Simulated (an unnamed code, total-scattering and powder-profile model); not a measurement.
**BaNiCl₆: G(r) from the structure**

Space group R-3m (no. 166), a = 9.1753 Å, c = 7.6666 Å.

| site | atom | x | y | z |
| --- | --- | --- | --- | --- |
| 3b | Ba | 0 | 0 | 1/2 |
| 3a | Ni | 0 | 0 | 0 |
| 18h | Cl | 0.2195 | 0.4390 | 0.4981 |

The structure is made up (other elements in a known structure type) and was relaxed with DFT (PBEsol) in that symmetry; it need not be stable.

G(r) = 4πr[ρ(r) − ρ₀] is calculated in real space: each pair gives a Gaussian of variance (Ui + Uj)(1 − δ₂/r² + Qbroad²r²) and weight bi bj/⟨b⟩², damped by exp(−(Qdamp r)²/2) and cut at Qmax. Settings: X-ray weights (bi = Z), Uiso Ba 0.0089, Ni 0.0112, Cl 0.0101 Å², Qmax 24 Å⁻¹, Qdamp 0.04 Å⁻¹, Qbroad 0.02 Å⁻¹, δ₂ 0 Å², r up to 15.0 Å.

Q: Where are the maxima of G(r), and which pairs make the first ones?

| maximum (Å) | G (Å⁻²) | heaviest pairs near it |
| --- | --- | --- |
| 2.22 | 0.4 | Ni–Cl 2.223 Å, 6 per Ni on average |
| 3.13 | 2.5 | Ba–Cl 3.119 Å, 6 per Ba on average; Cl–Cl 3.033 to 3.155 Å, 5 per Cl on average |

Weights bi bj/⟨b⟩² an atom pair: Ba–Ba 5.80, Ba–Ni 2.90, Ba–Cl 1.76, Ni–Ni 1.45, Ni–Cl 0.88, Cl–Cl 0.53.

Maxima of clear prominence from the shortest distance on, r in Å (G in Å⁻²): 2.22 (0.4), 3.13 (2.5), 5.36 (4.9), 5.89 (1.6), 6.41 (0.0), 6.89 (-0.2), 7.43 (1.8), 8.11 (1.0), 9.18 (1.5), 9.93 (4.0), 10.67 (0.1), 11.91 (3.1), 12.44 (1.6), 12.87 (0.4), 14.85 (3.3).

r in Å, G in Å⁻²: 0.90 -0.5, 1.00 -0.5, 1.10 -0.6, 1.20 -0.6, 1.30 -0.7, 1.40 -0.8, 1.50 -0.8, 1.60 -0.9, 1.70 -0.9, 1.80 -0.9, 1.90 -0.9, 2.00 -0.6, 2.10 0.0, 2.20 0.4, 2.30 0.2, 2.40 -0.5, 2.50 -1.1, 2.60 -1.3, 2.70 -1.4, 2.80 -1.2, 2.90 -0.3, 3.00 1.3, 3.10 2.5, 3.20 2.2, 3.30 1.2, 3.40 1.1, 3.50 1.1, 3.60 0.4, 3.70 -0.2, 3.80 -0.2, 3.90 -0.1, 4.00 -0.5, 4.10 -1.3, 4.20 -1.9, 4.30 -2.1, 4.40 -2.0, 4.50 -1.8, 4.60 -1.5, 4.70 -1.0, 4.80 -0.7, 4.90 -0.9, 5.00 -0.9, 5.10 0.0, 5.20 2.2, 5.30 4.4, 5.40 4.7, 5.50 2.7, 5.60 0.2, 5.70 -0.4, 5.80 0.8, 5.90 1.6, 6.00 0.6, 6.10 -1.0, 6.20 -1.4, 6.30 -0.6, 6.40 0.0, 6.50 -0.3, 6.60 -1.0, 6.70 -1.0, 6.80 -0.5, 6.90 -0.2, 7.00 -0.7, 7.10 -1.4, 7.20 -0.9, 7.30 0.7, 7.40 1.8, 7.50 1.5, 7.60 0.5, 7.70 -0.5, 7.80 -0.9, 7.90 -0.4, 8.00 0.5, 8.10 1.0, 8.20 0.8, 8.30 0.7, 8.40 0.4, 8.50 -0.6, 8.60 -1.8, 8.70 -2.4, 8.80 -2.5, 8.90 -2.2, 9.00 -1.0, 9.10 0.8, 9.20 1.5, 9.30 0.3, 9.40 -1.2, 9.50 -1.4, 9.60 -0.4, 9.70 1.1, 9.80 2.7, 9.90 3.9, 10.00 3.6, 10.10 1.5, 10.20 -0.6, 10.30 -1.4, 10.40 -1.1, 10.50 -0.5, 10.60 0.0, 10.70 0.1, 10.80 -0.1, 10.90 -0.2, 11.00 -0.1, 11.10 0.0, 11.20 -0.3, 11.30 -0.8, 11.40 -1.3, 11.50 -1.5, 11.60 -1.2, 11.70 -0.1, 11.80 1.9

Partial contributions at the maxima (each with its share of the baseline):

```
r (Å)  Ba-Ba  Ba-Ni  Ba-Cl  Ni-Ni  Ni-Cl  Cl-Cl
 2.20   -0.1   -0.1   -0.4    0.0    1.4   -0.4
 3.15   -0.2   -0.2    1.9    0.0   -0.3    1.2
 5.35   -0.3    1.5    2.9   -0.1    0.2    0.5
 5.90    1.8   -0.3   -1.0    0.4   -0.5    1.1
 6.40   -0.3   -0.3    1.2   -0.1   -0.4   -0.1
 6.90   -0.3   -0.3    0.9   -0.1   -0.5    0.1
 7.45    1.1   -0.3   -0.6    0.3    1.4   -0.1
 8.10   -0.4    0.2    0.5   -0.1   -0.2    1.0
 9.20    0.9   -0.4    0.7    0.2   -0.2    0.3
 9.95   -0.5    1.8    2.4   -0.1    0.3    0.0
10.65   -0.3    0.8   -0.4   -0.1    0.4   -0.4
11.90    1.8   -0.5    0.3    0.4    0.0    1.1
```

Run time: 62 s on 4 threads of Arm Neoverse V1, shared host (unnamed code, cell relaxation, PBEsol, spin-polarised, BaNiCl6, 8 atoms, k-mesh 5×5×5, cutoff 420 eV).

[Logs are printed without paths, hosts, clocks, repeated set-up lines and the standing remarks that a program may print on its own settings, such as how far it seeks lower states.]

[A formula made up here can match a known compound.]
